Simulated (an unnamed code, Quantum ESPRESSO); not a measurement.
# honeycomb PAs, layer by layer, part 4 of 7

What does each added layer of honeycomb PAs bring in screening, and what does it do to the gap?

Quantum ESPRESSO 7.5; plane-wave DFT, PBEsol, GBRV ultrasoft pseudopotentials; geometry by the unnamed code with PAW datasets.

So far. Step 6 (Potential by pp.x, 1 layer): The slope in the vacuum is 0.100 eV/Å for an applied 0.10 V/Å, as it should be. Step 7 (Bands along a path, 1 layer: no field): Along this path the valence top lies at Γ and the conduction bottom between Γ and M.

## 9. Relaxation with the unnamed code, 2 layers

Level of this step: plane-wave DFT, PBE-D3(BJ), unnamed-code PAW (unnamed code).

System of this step: honeycomb PAs, 2 layers, AA' stacking. The cell holds 4 atoms: 2 As and 2 P. Its edges and angles: a = 3.440 Å, b = 3.440 Å, c = 22.940 Å, α = 90.0°, β = 90.0°, γ = 120.0°. It derives from PAs. Vacuum lies along c.

Input file input.yaml:

```yaml
crystal:
  lattice:
    - [3.44, 0.0, 0.0]
    - [-1.72, 2.979127389, 0.0]
    - [0.0, 0.0, 22.94]
  atoms:
    - { symbol: As, position: [0.6666666667, 0.3333333333, 0.3705318221] }
    - { symbol: P, position: [0.3333333333, 0.6666666667, 0.4280732345] }
    - { symbol: As, position: [0.3333333333, 0.6666666667, 0.5719267655] }
    - { symbol: P, position: [0.6666666667, 0.3333333333, 0.6294681779] }
kpoints:
  mp_grid: { grid: [12, 12, 1] }
hamiltonian:
  xc: pbe
  dispersion: d3bj
scf:
  occupations: { method: fermi_dirac, width: 0.05 }
  convergence: { dr2_threshold: 1.0e-08 }
efield:
  axis: 3
  dipole_correction: true
  ramp_position: 0.97
  ramp_width: 0.04
relax:
  f_tol: 0.01
  cell: { fix: [c, alpha, beta] }
output:
  write_potential: true
  write_density: true
  volumetric_format: npy
```

Launch:

```sh
> dft run input.yaml --threads 4 --pin off --max-ram 8192MiB --backend cpu --events-out ev --progress --plain --runs-dir out
```

Numbers of over 12 decimals in the logs are rounded to 6 here.

Output:

```text
[...]
Crystal: 4 atoms, lattice volume = 235.094 Å³
Basis set: ecut = 420 eV, 4553 PW (Γ), exchange–correlation on 48×48×320 points (8 copies of the dense FFT grid, shifted against one another)
Bands: 24, of which v1, the nominal top of the filled ones, is band 20 counted from 1 (19 counted from 0)
Symmetry: 6 space group operations
[...]
k-points: 19 of 144 (time reversal used)
[...]
SCF iter   1: F=—  HF=-11224.308847 eV  |F-HF|=—  |Δ(HF+E_count)|=         —  Δρ=1.58e-3  dr2=7.57e-2  ethr=1.77e-3  p=-0.010 e·Å  D=-7.91e-3 V/Å  ΔV_dip=0.18 eV  dr2_dipole=2.68e-2  V_vac-E_F(+/−)=4.70/4.52 eV  ⟨swp⟩=8.2  Hψ=2468  notcnv=0
[...]
SCF iter  10: F=-11224.297930 eV  HF=-11224.297930 eV  |F-HF|=6.16e-9  |Δ(HF+E_count)|=   6.55e-9  Δρ=7.94e-7  dr2=5.89e-9  ethr=2.50e-11  p=-0.052 e·Å  D=-4.01e-2 V/Å  ΔV_dip=0.92 eV  dr2_dipole=1.67e-9  V_vac-E_F(+/−)=5.19/4.27 eV  ⟨swp⟩=9.5  Hψ=2941  notcnv=0
SCF 1 converged in 10 iterations: F = -11224.297930 eV  dr2 = 5.89e-9
[...]
relax step   1: F+E_penalty+E_count = -11224.29792962 eV  Δ(F+E_penalty+E_count) = +0.000e0 eV  max|allowed force component| = 2.944e-1 eV/Å  Δτ_max = 0.0000 Å  P = +0.170 GPa  Ω = 235.094 Å³  fix = [c, alpha, beta]  reactions: c +0.975 GPa  (10 SCF iters, accepted)
Crystal: 4 atoms, lattice volume = 234.479 Å³
[...]
SCF iter   9: F=-11224.373159 eV  HF=-11224.373159 eV  |F-HF|=1.55e-9  |Δ(HF+E_count)|=   3.18e-8  Δρ=8.85e-7  dr2=1.69e-9  ethr=2.50e-11  p=-0.054 e·Å  D=-4.17e-2 V/Å  ΔV_dip=0.96 eV  dr2_dipole=2.67e-11  V_vac-E_F(+/−)=5.30/4.35 eV  ⟨swp⟩=9.8  Hψ=3813  notcnv=0
SCF 2 converged in 9 iterations: F = -11224.373159 eV  dr2 = 1.69e-9
relax step   2: F+E_penalty+E_count = -11224.37315946 eV  Δ(F+E_penalty+E_count) = -7.523e-2 eV  max|allowed force component| = 1.177e-1 eV/Å  Δτ_max = 0.1962 Å  P = -0.008 GPa  Ω = 234.479 Å³  energy of the carried Pulay correction = +2.909e-5 eV  fix = [c, alpha, beta]  reactions: c +0.371 GPa  (9 SCF iters, accepted)
Crystal: 4 atoms, lattice volume = 232.174 Å³
[...]
SCF iter   9: F=-11224.375119 eV  HF=-11224.375119 eV  |F-HF|=1.76e-9  |Δ(HF+E_count)|=   1.20e-8  Δρ=1.15e-6  dr2=1.66e-9  ethr=2.50e-11  p=-0.055 e·Å  D=-4.25e-2 V/Å  ΔV_dip=0.98 eV  dr2_dipole=1.56e-11  V_vac-E_F(+/−)=5.30/4.32 eV  ⟨swp⟩=8.7  Hψ=3261  notcnv=0
SCF 3 converged in 9 iterations: F = -11224.375119 eV  dr2 = 1.66e-9
relax step   3: F+E_penalty+E_count = -11224.37511946 eV  Δ(F+E_penalty+E_count) = -1.960e-3 eV  max|allowed force component| = 3.076e-1 eV/Å  Δτ_max = 0.1012 Å  P = -0.258 GPa  Ω = 232.174 Å³  energy of the carried Pulay correction = +1.389e-4 eV  fix = [c, alpha, beta]  reactions: c -0.516 GPa  (9 SCF iters, accepted)
[...]
relax step   4: F+E_penalty+E_count = -11224.38082496 eV  Δ(F+E_penalty+E_count) = -5.705e-3 eV  max|allowed force component| = 6.779e-2 eV/Å  Δτ_max = 0.0207 Å  P = -0.067 GPa  Ω = 232.762 Å³  energy of the carried Pulay correction = +1.108e-4 eV  fix = [c, alpha, beta]  reactions: c -0.056 GPa  (8 SCF iters, accepted)
[...]
relax step   5: F+E_penalty+E_count = -11224.38150432 eV  Δ(F+E_penalty+E_count) = -6.794e-4 eV  max|allowed force component| = 1.518e-2 eV/Å  Δτ_max = 0.0242 Å  P = -0.028 GPa  Ω = 232.644 Å³  energy of the carried Pulay correction = +1.164e-4 eV  fix = [c, alpha, beta]  reactions: c -0.017 GPa  (8 SCF iters, accepted)
[...]
relax step   6: F+E_penalty+E_count = -11224.38155911 eV  Δ(F+E_penalty+E_count) = -5.479e-5 eV  max|allowed force component| = 1.146e-3 eV/Å  Δτ_max = 0.0068 Å  P = -0.008 GPa  Ω = 232.508 Å³  energy of the carried Pulay correction = +1.229e-4 eV  fix = [c, alpha, beta]  reactions: c -0.006 GPa  (7 SCF iters, accepted)
[...]
SCF iter   4: F=-11224.381450 eV  HF=-11224.381450 eV  |F-HF|=1.42e-10  |Δ(HF+E_count)|=   3.81e-8  Δρ=6.79e-7  dr2=5.72e-10  ethr=2.50e-11  p=-0.054 e·Å  D=-4.23e-2 V/Å  ΔV_dip=0.97 eV  dr2_dipole=5.38e-11  V_vac-E_F(+/−)=5.34/4.37 eV  ⟨swp⟩=8.7  Hψ=3524  notcnv=0
SCF 7 converged in 4 iterations: F = -11224.381450 eV  dr2 = 5.72e-10
relax step   7: F+E_penalty+E_count = -11224.38144990 eV  Δ(F+E_penalty+E_count) = +1.092e-4 eV  max|allowed force component| = 1.139e-3 eV/Å  Δτ_max = 0.0000 Å  P = -0.009 GPa  Ω = 232.508 Å³  fix = [c, alpha, beta]  reactions: c -0.006 GPa  stress off target by 1.04e-2 GPa on what of the cell is left free  SCF on the basis re-selected at this cell (its energy is not comparable with the rows above)  (4 SCF iters)
basis re-selected at this cell: Δ(F+E_penalty+E_count) = +1.092e-4 eV, ΔP = -0.001 GPa vs the last step (what re-selecting the basis moved, of the pressure what is left beyond the Pulay correction that the steps carried, after the strain that the cell walked since its last selection, with what the two solves' SCF thresholds leave and, on support functions, any second-order correction that the steps lacked; it is no m [...]
SCF converged after 4 iterations
Free energy (F): -11224.381450 eV
[...]
Internal energy: -11224.381449 eV  (E = F + TS)
E sigma→0 (E₀):  -11224.381450 eV
Entropy (-TS):   -0.000001 eV (-0.000 meV/atom)
Fermi energy:    0.000226 eV
Dipole field:    D = -0.042310 V/Å  (p = -0.054364 e·Å, saw-weighted, corrected)
Work function:   Φ+ = 5.3388 eV   Φ− = 4.3683 eV
[...]
--- Forces (eV/Å), atoms counted from 1 ---
  atom   1  As     0.00000000    -0.00000000     0.00106395
  atom   2  P     -0.00000000     0.00000000    -0.00113924
  atom   3  As    -0.00000000     0.00000000     0.00094894
  atom   4  P      0.00000000    -0.00000000    -0.00087449
  max |Σ_I F_I| component: 8.35e-7 eV/Å
--- Stress (GPa, compression-positive) ---
       -0.010379      -0.000000      -0.000000
       -0.000000      -0.010379      -0.000000
       -0.000000      -0.000000      -0.006178
  P = ⅓ Tr σ = -0.0090 GPa (-0.090 kbar)
--- Band table (eV; the first three rows and the last of 19) ---
  k-point 0: bands = [... 16 lower, -1.0936, -0.8664, -0.6180, -0.6180, 1.7748, 2.3315, 2.6799, 2.6799]
  k-point 1: bands = [... 16 lower, -1.5098, -1.3241, -0.8487, -0.8078, 2.1125, 2.6132, 2.8624, 2.9350]
  k-point 2: bands = [... 16 lower, -1.8290, -1.7289, -1.3537, -0.7115, 1.5117, 2.0174, 3.4323, 3.7321]
  k-point 18: bands = [... 16 lower, -3.1577, -3.0734, -2.5260, -2.4759, 0.8483, 1.4420, 3.6798, 3.7128]
--- Relaxed structure (6 steps of the walk, 6 accepted, 1 SCFs on fresh bases) ---
[...]
cell:  # Å, volume = 232.5083 Å³
    - [3.421032, 0, 0]
    - [-1.710516, 2.962701, 0]
    - [0, 0, 22.94]
  atoms:
    - { symbol: As, position: [0.666667, 0.333333, 0.357535] }
    - { symbol: P, position: [0.333333, 0.666667, 0.415281] }
    - { symbol: As, position: [0.333333, 0.666667, 0.584706] }
    - { symbol: P, position: [0.666667, 0.333333, 0.642478] }
```

Elapsed: 21 s, on 4 threads of Intel Xeon Platinum 8488C (Sapphire Rapids), shared host; peak memory 0.68 GiB.

The steps of the relaxation:

```csv
step,energy less that of the first step (eV),largest force component (eV/Å),pressure (GPa),volume (Å³)
1,0.0000,0.2944,0.17,235.09
2,-0.0752,0.1177,-0.01,234.48
3,-0.0772,0.3076,-0.26,232.17
4,-0.0829,0.0678,-0.07,232.76
5,-0.0836,0.0152,-0.03,232.64
6,-0.0836,0.0011,-0.01,232.51
7*,-0.0835,0.0011,-0.01,232.51
```

Relaxation steps marked * repeat the geometry before them on a plane-wave basis chosen anew for their cell, so energy and pressure can jump there.

```csv
cell as run,before,after,change
a (Å),3.440,3.421,-0.6 %
b (Å),3.440,3.421,-0.6 %
```

The atoms that moved most (Å, along periodic axes as changes of fractional coordinates times the final cell, across vacuum about the mean position):

```csv
atom,dx,dy,dz,length
P4,0.000,0.000,0.298,0.298
As1,0.000,0.000,-0.298,0.298
P2,0.000,0.000,-0.293,0.293
As3,0.000,0.000,0.293,0.293
```

The relaxed structure:

```xyz
4
Lattice="3.4210 0.0000 0.0000 -1.7105 2.9627 0.0000 0.0000 0.0000 22.9400" Properties=species:S:1:pos:R:3
As    1.7105    0.9876    8.2018
P     0.0000    1.9751    9.5266
As    0.0000    1.9751   13.4132
P     1.7105    0.9876   14.7384
```

Read from the output:

- free energy: -11224.3814 eV
- Fermi energy: 2.26e-4 eV
- gap by band count: 1.216 eV
- dipole along the normal: -0.05436 e·Å
- vacuum level at the upper face over a Fermi level inside the gap: 5.339 eV
- vacuum level at the lower face over a Fermi level inside the gap: 4.368 eV

## 10. Self-consistent run, 2 layers: no field

Level of this step: plane-wave DFT, PBEsol, GBRV ultrasoft pseudopotentials (Quantum ESPRESSO 7.5).

Input file n2.f0.in:

```
&control
  prefix = 'n2.f0'
  outdir = './out'
  pseudo_dir = './pseudo'
  calculation = 'scf'
  tprnfor = .true.
  tefield = .true.
  dipfield = .true.
/
&system
  ibrav = 0
  nat = 4
  ntyp = 2
  ecutwfc = 40
  ecutrho = 200
  occupations = 'smearing'
  smearing = 'fd'
  degauss = 0.004
  edir = 3
  emaxpos = 0.97
  eopreg = 0.04
  eamp = 0.0
  nbnd = 14
/
&electrons
  conv_thr = 1e-09
  mixing_beta = 0.4
  electron_maxstep = 120
  mixing_mode = 'plain'
/
ATOMIC_SPECIES
  As  74.9216  as_pbesol_v1.uspp.F.UPF
  P   30.9738  p_pbesol_v1.5.uspp.F.UPF
CELL_PARAMETERS angstrom
  3.42103224230637 0.00000000000000 -0.00000000000000
  -1.71051612115319 2.96270082900296 -0.00000000000000
  -0.00000000000000 -0.00000000000000 22.94000000000000
ATOMIC_POSITIONS crystal
  As  0.666666666667 0.333333333333 0.357534850985
  P   0.333333333333 0.666666666667 0.415281175199
  As  0.333333333333 0.666666666667 0.584705779061
  P   0.666666666667 0.333333333333 0.642478194755
K_POINTS automatic
  12 12 1 0 0 0
```

Launch:

```sh
> OMP_NUM_THREADS=1 mpirun -n 4 pw.x -nk 4 -in n2.f0.in > n2.f0.out
```

Output:

```text
[banner, memory and clock lines left out]
Program PWSCF v.7.5 starts
[...]
number of electrons       =        20.00
     number of Kohn-Sham states=           14
     kinetic-energy cutoff     =      40.0000  Ry
     charge density cutoff     =     200.0000  Ry
[...]
number of k points=    74  Fermi-Dirac smearing, width (Ry)=  0.0040
[...]
Dense  grid:    75093 G-vectors     FFT dimensions: (  30,  30, 200)
[...]
negative rho (up, down):  1.061E-04 0.000E+00
[...]
Starting wfcs are   16 randomized atomic wfcs
[...]
negative rho (up, down):  1.573E-04 0.000E+00
[...]
estimated scf accuracy    <       0.07551903 Ry
[...]
negative rho (up, down):  1.970E-04 0.000E+00
[...]
estimated scf accuracy    <       0.16774036 Ry
[...]
negative rho (up, down):  2.152E-04 0.000E+00
[...]
estimated scf accuracy    <       0.01370655 Ry
[...]
negative rho (up, down):  2.280E-04 0.000E+00
[...]
estimated scf accuracy    <       0.00244698 Ry
[...]
negative rho (up, down):  2.335E-04 0.000E+00
[...]
estimated scf accuracy    <       0.00013847 Ry
[...]
negative rho (up, down):  2.370E-04 0.000E+00
[...]
estimated scf accuracy    <       0.00020490 Ry
[...]
negative rho (up, down):  2.391E-04 0.000E+00
[...]
estimated scf accuracy    <       0.00007367 Ry
[...]
negative rho (up, down):  2.399E-04 0.000E+00
[...]
estimated scf accuracy    <       0.00000291 Ry
[...]
negative rho (up, down):  2.409E-04 0.000E+00
[...]
estimated scf accuracy    <       0.00000100 Ry
[...]
negative rho (up, down):  2.413E-04 0.000E+00
[...]
estimated scf accuracy    <       0.00000012 Ry
[...]
negative rho (up, down):  2.416E-04 0.000E+00
[...]
estimated scf accuracy    <       0.00000015 Ry
[...]
negative rho (up, down):  2.418E-04 0.000E+00
[...]
estimated scf accuracy    <          6.2E-09 Ry
[...]
negative rho (up, down):  2.419E-04 0.000E+00
[...]
Total length         41.6163 bohr
[...]
estimated scf accuracy    <          1.9E-09 Ry
[...]
negative rho (up, down):  2.421E-04 0.000E+00
[...]
Computed dipole along edir(3) :
        Dipole               -0.0939 Ry au,         -0.2387 Debye
        Dipole field         -0.0008 Ry au,
        Potential amp.        0.0626 Ry
        Total length         41.6163 bohr
[...]
the Fermi energy is    -0.6720 ev
!    total energy              =    -110.88218458 Ry
     estimated scf accuracy    <          4.2E-11 Ry
     smearing contrib. (-TS)   =      -0.00000027 Ry
     internal energy E=F+TS    =    -110.88218431 Ry
[...]
one-electron contribution =    -345.22488643 Ry
     hartree contribution      =     177.08506835 Ry
     xc contribution           =     -74.09938471 Ry
     ewald contribution        =     131.35694787 Ry
     electric field correction =       0.00007062 Ry
     convergence has been achieved in  14 iterations
     negative rho (up, down):  2.421E-04 0.000E+00
[...]
Total force =     0.005611     Total SCF correction =     0.000016
[...]
```

Numbers from this step:

| Item | Value |
| --- | --- |
| free energy | -1508.6290 eV |
| Fermi energy | -0.672 eV |
| dipole along the normal | -0.04970 e·Å |
| valence top, on the run's zero | -1.288 eV |
| conduction bottom, on the run's zero | -0.1062 eV |
| gap by band count | 1.182 eV |

## 11. Potential by pp.x, 2 layers

Input file n2.f0.pot.in:

```
&inputpp
  prefix = 'n2.f0'
  outdir = './out'
  filplot = 'n2.f0.pot.dat'
  plot_num = 11
/
```

Launch:

```sh
> OMP_NUM_THREADS=1 mpirun -n 4 pp.x -in n2.f0.pot.in > n2.f0.pot.out
```

Numbers from this step:

| Property | Result |
| --- | --- |
| slope of the potential above | -4.19e-5 eV/Å |
| upper vacuum line continued to the top atoms, over the valence top | 5.982 eV |
| slope of the potential below | -1.51e-4 eV/Å |
| lower vacuum line continued to the bottom atoms, over the valence top | 5.094 eV |
| vacuum level at the upper face over the valence top of the mesh | 5.982 eV |
| vacuum level at the lower face over the valence top of the mesh | 5.094 eV |

## 12. Ground state, 2 layers: field 0.1 V/Å

n2.f1.in, as its differences from the input of step 10:

```diff
@@ -1,3 +1,3 @@
 &control
-  prefix = 'n2.f0'
+  prefix = 'n2.f1'
   outdir = './out'
@@ -21,3 +21,3 @@
   eopreg = 0.04
-  eamp = 0.0
+  eamp = 0.00194469
   nbnd = 14
@@ -29,2 +29,3 @@
   mixing_mode = 'plain'
+  startingpot = 'file'
 /
```

Launch:

```sh
> cp -r out/n2.f0.save out/n2.f1.save
> OMP_NUM_THREADS=1 mpirun -n 4 pw.x -nk 4 -in n2.f1.in > n2.f1.out
```

Output:

```text
[banner, memory and clock lines left out]
Program PWSCF v.7.5 starts
[...]
number of electrons       =        20.00
     number of Kohn-Sham states=           14
     kinetic-energy cutoff     =      40.0000  Ry
     charge density cutoff     =     200.0000  Ry
[...]
number of k points=    74  Fermi-Dirac smearing, width (Ry)=  0.0040
[...]
Dense  grid:    75093 G-vectors     FFT dimensions: (  30,  30, 200)
[...]
The initial density is read from file :
[...]
negative rho (up, down):  2.421E-04 0.000E+00
[...]
Starting wfcs are   16 randomized atomic wfcs
[...]
negative rho (up, down):  2.405E-04 0.000E+00
[...]
estimated scf accuracy    <       0.00802801 Ry
[...]
negative rho (up, down):  2.406E-04 0.000E+00
[...]
estimated scf accuracy    <       0.03812611 Ry
[...]
negative rho (up, down):  2.411E-04 0.000E+00
[...]
estimated scf accuracy    <       0.00015244 Ry
[...]
negative rho (up, down):  2.412E-04 0.000E+00
[...]
estimated scf accuracy    <       0.00013465 Ry
[...]
negative rho (up, down):  2.411E-04 0.000E+00
[...]
estimated scf accuracy    <       0.00006417 Ry
[...]
negative rho (up, down):  2.412E-04 0.000E+00
[...]
estimated scf accuracy    <       0.00000151 Ry
[...]
negative rho (up, down):  2.413E-04 0.000E+00
[...]
estimated scf accuracy    <       0.00000239 Ry
[...]
negative rho (up, down):  2.413E-04 0.000E+00
[...]
estimated scf accuracy    <       0.00000027 Ry
[...]
negative rho (up, down):  2.413E-04 0.000E+00
[...]
estimated scf accuracy    <          9.9E-09 Ry
[...]
negative rho (up, down):  2.413E-04 0.000E+00
[...]
estimated scf accuracy    <       0.00000001 Ry
[...]
negative rho (up, down):  2.413E-04 0.000E+00
[...]
Computed dipole along edir(3) :
        Dipole               -0.0100 Ry au,         -0.0253 Debye
        Dipole field         -0.0001 Ry au,
        E field amplitude [Ha a.u.]:  1.9447E-03
        Potential amp.        0.1685 Ry
        Total length         41.6163 bohr
[...]
the Fermi energy is    -0.6655 ev
!    total energy              =    -110.88198239 Ry
     estimated scf accuracy    <          3.9E-10 Ry
     smearing contrib. (-TS)   =      -0.00000053 Ry
     internal energy E=F+TS    =    -110.88198186 Ry
[...]
one-electron contribution =    -345.21894284 Ry
     hartree contribution      =     177.07902915 Ry
     xc contribution           =     -74.09905560 Ry
     ewald contribution        =     131.35694787 Ry
     electric field correction =       0.00003956 Ry
     convergence has been achieved in  11 iterations
     negative rho (up, down):  2.413E-04 0.000E+00
[...]
Total force =     0.005671     Total SCF correction =     0.000052
[...]
```

This step gave:

| Property | Result |
| --- | --- |
| free energy | -1508.6262 eV |
| Fermi energy | -0.6655 eV |
| dipole along the normal | -0.005267 e·Å |
| valence top, on the run's zero | -1.217 eV |
| conduction bottom, on the run's zero | -0.1401 eV |
| gap by band count | 1.077 eV |

## 13. Electrostatic potential, 2 layers

Input file n2.f1.pot.in:

```
&inputpp
  prefix = 'n2.f1'
  outdir = './out'
  filplot = 'n2.f1.pot.dat'
  plot_num = 11
/
```

Launch:

```sh
> OMP_NUM_THREADS=1 mpirun -n 4 pp.x -in n2.f1.pot.in > n2.f1.pot.out
```

This step gave:

- slope of the potential above: 0.09995 eV/Å
- upper vacuum line continued to the top atoms, over the valence top: 5.859 eV
- slope of the potential below: 0.09983 eV/Å
- lower vacuum line continued to the bottom atoms, over the valence top: 5.110 eV

The slope in the vacuum is 0.100 eV/Å for an applied 0.10 V/Å, as it should be.

[end of part 4 of 7]

[Logs are printed without paths, hosts, clocks, repeated set-up lines and the standing remarks that a program may print on its own settings, such as how far it seeks lower states.]

[Hosts, paths, dates, database ids (printed as entryN), source tags and the programs' standing remarks are cut or masked in the printed files.]

[Maps of the electrostatic potential energy from the unnamed code leave out the sawtooth potential of an applied field or a dipole correction, so their vacuum need not be flat; planar profiles and work functions include it.]
